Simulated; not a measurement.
# Conductance against length: (CH2)2 chain with nitrile ends, between Ag (111) faces with adatoms, and longer members

Wanted: G and thermopower along the series, and a fit against length.

Calculated with an electronic-structure code; DFT PBE, plane waves, PAW; relaxation of a junction, electrodes held but for their tips, in the first sound run; inputs show where later runs differ.

### Step 1. The structure

The cell holds 57 atoms: 47 Ag, 2 N, 4 C and 4 H. Cell: a = 8.803 Å, b = 8.803 Å, c = 24.526 Å, α = 90.0°, β = 90.0°, γ = 60.0°. Electrodes: Ag (111) 3x3 face with an adatom; the apex atoms were set 10.486 Å apart; the free molecule is N#CCCC#N. Regions: lower lead, 28 atoms (28 Ag); bridge, 10 atoms (2 N, 4 C and 4 H); upper lead, 19 atoms (19 Ag). The structure is stacked along c, and the current runs across the ab planes.

### Step 2. Relaxation of the scattering region, 57 atoms, molecule alkane C2, nitrile ends, units 2

The bridge and the electrodes' tips relax, while 45 atoms stay at the lead's spacing, so that the ends still repeat as a lead.

input.yaml

```yaml
crystal:
  lattice:
    - [8.8034794258, 0.0, 0.0]
    - [4.4017397129, 7.6240368244, 0.0]
    - [0.0, 0.0, 24.5261945618]
  atoms:
    - { symbol: Ag, position: [0.833333333, 0.833333333, 0.0] }
    - { symbol: Ag, position: [0.833333333, 0.166666667, 0.0] }
    - { symbol: Ag, position: [0.833333333, 0.5, 0.0] }
    - { symbol: Ag, position: [0.166666667, 0.833333333, 0.0] }
    - { symbol: Ag, position: [0.166666667, 0.166666667, 0.0] }
    - { symbol: Ag, position: [0.166666667, 0.5, 0.0] }
    - { symbol: Ag, position: [0.5, 0.833333333, 0.0] }
    - { symbol: Ag, position: [0.5, 0.166666667, 0.0] }
    - { symbol: Ag, position: [0.5, 0.5, 0.0] }
    - { symbol: Ag, position: [0.944444444, 0.944444444, 0.097691617] }
    - { symbol: Ag, position: [0.944444444, 0.277777778, 0.097691617] }
    - { symbol: Ag, position: [0.944444444, 0.611111111, 0.097691617] }
    - { symbol: Ag, position: [0.277777778, 0.944444444, 0.097691617] }
    - { symbol: Ag, position: [0.277777778, 0.277777778, 0.097691617] }
    - { symbol: Ag, position: [0.277777778, 0.611111111, 0.097691617] }
    - { symbol: Ag, position: [0.611111111, 0.944444444, 0.097691617] }
    - { symbol: Ag, position: [0.611111111, 0.277777778, 0.097691617] }
    - { symbol: Ag, position: [0.611111111, 0.611111111, 0.097691617] }
    - { symbol: Ag, position: [0.055555556, 0.055555556, 0.195383235] }
    - { symbol: Ag, position: [0.055555556, 0.388888889, 0.195383235] }
    - { symbol: Ag, position: [0.055555556, 0.722222222, 0.195383235] }
    - { symbol: Ag, position: [0.388888889, 0.055555556, 0.195383235] }
    - { symbol: Ag, position: [0.388888889, 0.388888889, 0.195383235] }
    - { symbol: Ag, position: [0.388888889, 0.722222222, 0.195383235] }
    - { symbol: Ag, position: [0.722222222, 0.055555556, 0.195383235] }
    - { symbol: Ag, position: [0.722222222, 0.388888889, 0.195383235] }
    - { symbol: Ag, position: [0.722222222, 0.722222222, 0.195383235] }
    - { symbol: Ag, position: [0.5, 0.5, 0.286236439] }
    - { symbol: "N", position: [0.462834164, 0.499999919, 0.379521324] }
    - { symbol: C, position: [0.444187478, 0.499999878, 0.426323822] }
    - { symbol: C, position: [0.423310052, 0.499999838, 0.485628818] }
    - { symbol: C, position: [0.576689954, 0.499999847, 0.514371174] }
    - { symbol: C, position: [0.555812565, 0.499999864, 0.573676173] }
    - { symbol: "N", position: [0.537165864, 0.499999909, 0.620478673] }
    - { symbol: H, position: [0.299304866, 0.615427351, 0.497739002] }
    - { symbol: H, position: [0.414732384, 0.384572321, 0.497739001] }
    - { symbol: H, position: [0.700695131, 0.384572323, 0.502260986] }
    - { symbol: H, position: [0.585267564, 0.615427384, 0.502260973] }
    - { symbol: Ag, position: [0.5, 0.5, 0.713763561] }
    - { symbol: Ag, position: [0.277777778, 0.277777778, 0.804616765] }
    - { symbol: Ag, position: [0.277777778, 0.611111111, 0.804616765] }
    - { symbol: Ag, position: [0.277777778, 0.944444444, 0.804616765] }
    - { symbol: Ag, position: [0.611111111, 0.277777778, 0.804616765] }
    - { symbol: Ag, position: [0.611111111, 0.611111111, 0.804616765] }
    - { symbol: Ag, position: [0.611111111, 0.944444444, 0.804616765] }
    - { symbol: Ag, position: [0.944444444, 0.277777778, 0.804616765] }
    - { symbol: Ag, position: [0.944444444, 0.611111111, 0.804616765] }
    - { symbol: Ag, position: [0.944444444, 0.944444444, 0.804616765] }
    - { symbol: Ag, position: [0.388888889, 0.388888889, 0.902308383] }
    - { symbol: Ag, position: [0.388888889, 0.722222222, 0.902308383] }
    - { symbol: Ag, position: [0.388888889, 0.055555556, 0.902308383] }
    - { symbol: Ag, position: [0.722222222, 0.388888889, 0.902308383] }
    - { symbol: Ag, position: [0.722222222, 0.722222222, 0.902308383] }
    - { symbol: Ag, position: [0.722222222, 0.055555556, 0.902308383] }
    - { symbol: Ag, position: [0.055555556, 0.388888889, 0.902308383] }
    - { symbol: Ag, position: [0.055555556, 0.722222222, 0.902308383] }
    - { symbol: Ag, position: [0.055555556, 0.055555556, 0.902308383] }
kpoints:
  mp_grid: { grid: [2, 2, 1] }
scf:
  occupations: { method: fermi_dirac, width: 0.1 }
hamiltonian:
  xc: pbe
relax:
  constraints:
    - { sites: [0, 1, 2, 3, 4, 5, 6, 7, 8, 9, 10, 11, 12, 13, 14, 15, 16, 17, 18, 19, 20, 21, 22, 23, 24, 25, 26, 39, 40, 41, 42, 43, 44, 45, 46, 47, 48, 49, 50, 51, 52, 53, 54, 55, 56] }
  f_tol: 0.05
  max_steps: 35
```

On the command line:

```
$ dft run input.yaml --threads 16 --pin off --max-ram 61440MiB --backend cuda --events-out ev --progress --plain --runs-dir out --max-vram 78GiB
```

Numbers of over 12 decimals in the logs are rounded to 6 here.

Log:

```text
Warning: the atoms were moved onto the symmetric positions of the space group found under crystal.symmetry.tolerance 1.0e-5 (fractional; no operation is sought that the atoms, as they stand in a round, miss by more than twice it, and no atom is moved by as much as it), and the run uses the moved positions. Before a round's move an operation carried an atom to 2.51e-6 Å from where it should land, the largest such dist [...]
[...]
SCF 1 converged in 10 iterations: F = -358581.482424 eV  dr2 = 2.84e-6
[...]
SCF 2 converged in 6 iterations: F = -358581.505024 eV  dr2 = 9.10e-7
[...]
SCF 3 converged in 6 iterations: F = -358581.512955 eV  dr2 = 1.40e-6
[...]
SCF 4 converged in 9 iterations: F = -358581.520791 eV  dr2 = 2.07e-8
[...]
SCF 5 converged in 9 iterations: F = -358581.525035 eV  dr2 = 1.53e-8
[...]
SCF 6 converged in 6 iterations: F = -358581.526331 eV  dr2 = 1.30e-6
[...]
SCF 7 converged in 6 iterations: F = -358581.526564 eV  dr2 = 8.31e-8
[...]
SCF converged after 6 iterations
[...]
atom  56  Ag     0.04676996    -0.02648909     0.05034248
  atom  57  Ag     0.00873127     0.00594015     0.05840424
  max |Σ_I F_I| component: 8.33e-17 eV/Å
--- Relaxed structure (7 steps of the walk, 7 accepted, 0 SCFs on fresh bases) ---
  F+E_penalty+E_count = -358581.52656447 eV   max|allowed force component| = 2.738e-2 eV/Å
  atoms:
    - { symbol: Ag, position: [0.833333, 0.833333333, -8.886653610744005e-18] }
    - { symbol: Ag, position: [0.833333, 0.166666667, -8.886653610744005e-18] }
    - { symbol: Ag, position: [0.833333, 0.5, -8.886653610744005e-18] }
    - { symbol: Ag, position: [0.166667, 0.833333333, -8.886653610744005e-18] }
    - { symbol: Ag, position: [0.166666667, 0.166666667, -8.886653610744005e-18] }
    - { symbol: Ag, position: [0.166667, 0.5, -8.886653610744005e-18] }
    - { symbol: Ag, position: [0.500000, 0.833333333, -8.886653610744005e-18] }
    - { symbol: Ag, position: [0.5, 0.166666667, -8.886653610744005e-18] }
    - { symbol: Ag, position: [0.500000, 0.5, -8.886653610744005e-18] }
    - { symbol: Ag, position: [0.944444, 0.944444444, 0.097692] }
    - { symbol: Ag, position: [0.944444, 0.277777778, 0.097692] }
    - { symbol: Ag, position: [0.944444, 0.611111111, 0.097692] }
    - { symbol: Ag, position: [0.277778, 0.944444444, 0.097692] }
    - { symbol: Ag, position: [0.277778, 0.277777778, 0.097692] }
    - { symbol: Ag, position: [0.277778, 0.611111111, 0.097692] }
    - { symbol: Ag, position: [0.611111111, 0.944444444, 0.097692] }
    - { symbol: Ag, position: [0.611111, 0.277777778, 0.097692] }
    - { symbol: Ag, position: [0.611111, 0.611111111, 0.097692] }
    - { symbol: Ag, position: [0.055556, 0.055556, 0.195383235] }
    - { symbol: Ag, position: [0.055556, 0.388889, 0.195383235] }
    - { symbol: Ag, position: [0.055556, 0.722222, 0.195383235] }
    - { symbol: Ag, position: [0.388889, 0.055556, 0.195383235] }
    - { symbol: Ag, position: [0.388889, 0.388889, 0.195383235] }
    - { symbol: Ag, position: [0.388889, 0.722222, 0.195383235] }
    - { symbol: Ag, position: [0.722222222, 0.055556, 0.195383235] }
    - { symbol: Ag, position: [0.722222222, 0.388889, 0.195383235] }
    - { symbol: Ag, position: [0.722222, 0.722222, 0.195383235] }
    - { symbol: Ag, position: [0.500866, 0.500040, 0.285324] }
    - { symbol: N, position: [0.505107, 0.500001, 0.378177] }
    - { symbol: C, position: [0.470787, 0.499960, 0.423910] }
    - { symbol: C, position: [0.428942, 0.499908, 0.481335] }
    - { symbol: C, position: [0.571058, 0.500092, 0.518665] }
    - { symbol: C, position: [0.529213, 0.500040, 0.576090] }
    - { symbol: N, position: [0.494893, 0.499999, 0.621823] }
    - { symbol: H, position: [0.300363, 0.615819, 0.489685] }
    - { symbol: H, position: [0.416590, 0.383815, 0.489686] }
    - { symbol: H, position: [0.699637, 0.384181, 0.510315] }
    - { symbol: H, position: [0.583410, 0.616185, 0.510314] }
    - { symbol: Ag, position: [0.499134, 0.499960, 0.714676] }
    - { symbol: Ag, position: [0.277778, 0.277777778, 0.804617] }
    - { symbol: Ag, position: [0.277778, 0.611111111, 0.804617] }
    - { symbol: Ag, position: [0.277778, 0.944444444, 0.804617] }
    - { symbol: Ag, position: [0.611111, 0.277777778, 0.804617] }
    - { symbol: Ag, position: [0.611111, 0.611111111, 0.804617] }
    - { symbol: Ag, position: [0.611111111, 0.944444444, 0.804617] }
    - { symbol: Ag, position: [0.944444, 0.277777778, 0.804617] }
    - { symbol: Ag, position: [0.944444, 0.611111111, 0.804617] }
    - { symbol: Ag, position: [0.944444, 0.944444444, 0.804617] }
    - { symbol: Ag, position: [0.388889, 0.388889, 0.902308] }
    - { symbol: Ag, position: [0.388889, 0.722222, 0.902308] }
    - { symbol: Ag, position: [0.388889, 0.055556, 0.902308] }
    - { symbol: Ag, position: [0.722222222, 0.388889, 0.902308] }
    - { symbol: Ag, position: [0.722222, 0.722222, 0.902308] }
    - { symbol: Ag, position: [0.722222222, 0.055556, 0.902308] }
    - { symbol: Ag, position: [0.055556, 0.388889, 0.902308] }
    - { symbol: Ag, position: [0.055556, 0.722222, 0.902308] }
    - { symbol: Ag, position: [0.055556, 0.055556, 0.902308] }
```

Wall time 9.7 s (1 × NVIDIA GB200 with 16 threads of Arm Neoverse V2, shared host); peak memory 1.7 GiB; 27 s of CPU time.

This run has no spin polarisation although its electron count is odd.

The steps of the relaxation:

```
step  energy less that of the first step (eV)  largest force component (eV/Å)
   1                                   0.0000                          0.5818
   2                                  -0.0226                          0.2602
   3                                  -0.0305                          0.0506
   4                                  -0.0384                          0.1405
   5                                  -0.0426                          0.1360
   6                                  -0.0439                          0.0643
   7                                  -0.0441                          0.0274
```

The atoms that moved most (Å):

```csv
atom,dx,dy,dz,length
N29,0.372,0.000,-0.033,0.374
N34,-0.372,0.000,0.033,0.374
C30,0.234,0.000,-0.059,0.241
C33,-0.234,0.000,0.059,0.241
H38,-0.013,0.006,0.198,0.198
H36,0.013,-0.006,-0.197,0.198
H37,-0.011,-0.003,0.198,0.198
H35,0.011,0.003,-0.198,0.198
```

This step gave:

```
energy at zero smearing : -358581.1150 eV
```

The largest force component on a free atom ends at 0.027 eV/Å, under the limit of 0.05. The apex atoms end 10.53 Å apart, and their nearest bridge atoms lie at 2.28 Å (Ag–N) and 2.28 Å (Ag–N).

(Part 1 of 5 ends here.)

[Logs are printed without paths, hosts, clocks, repeated set-up lines and the standing remarks that a program may print on its own settings, such as how far it seeks lower states.]

[Hosts, paths, dates, database ids (printed as entryN), source tags and the programs' standing remarks are cut or masked in the printed files.]
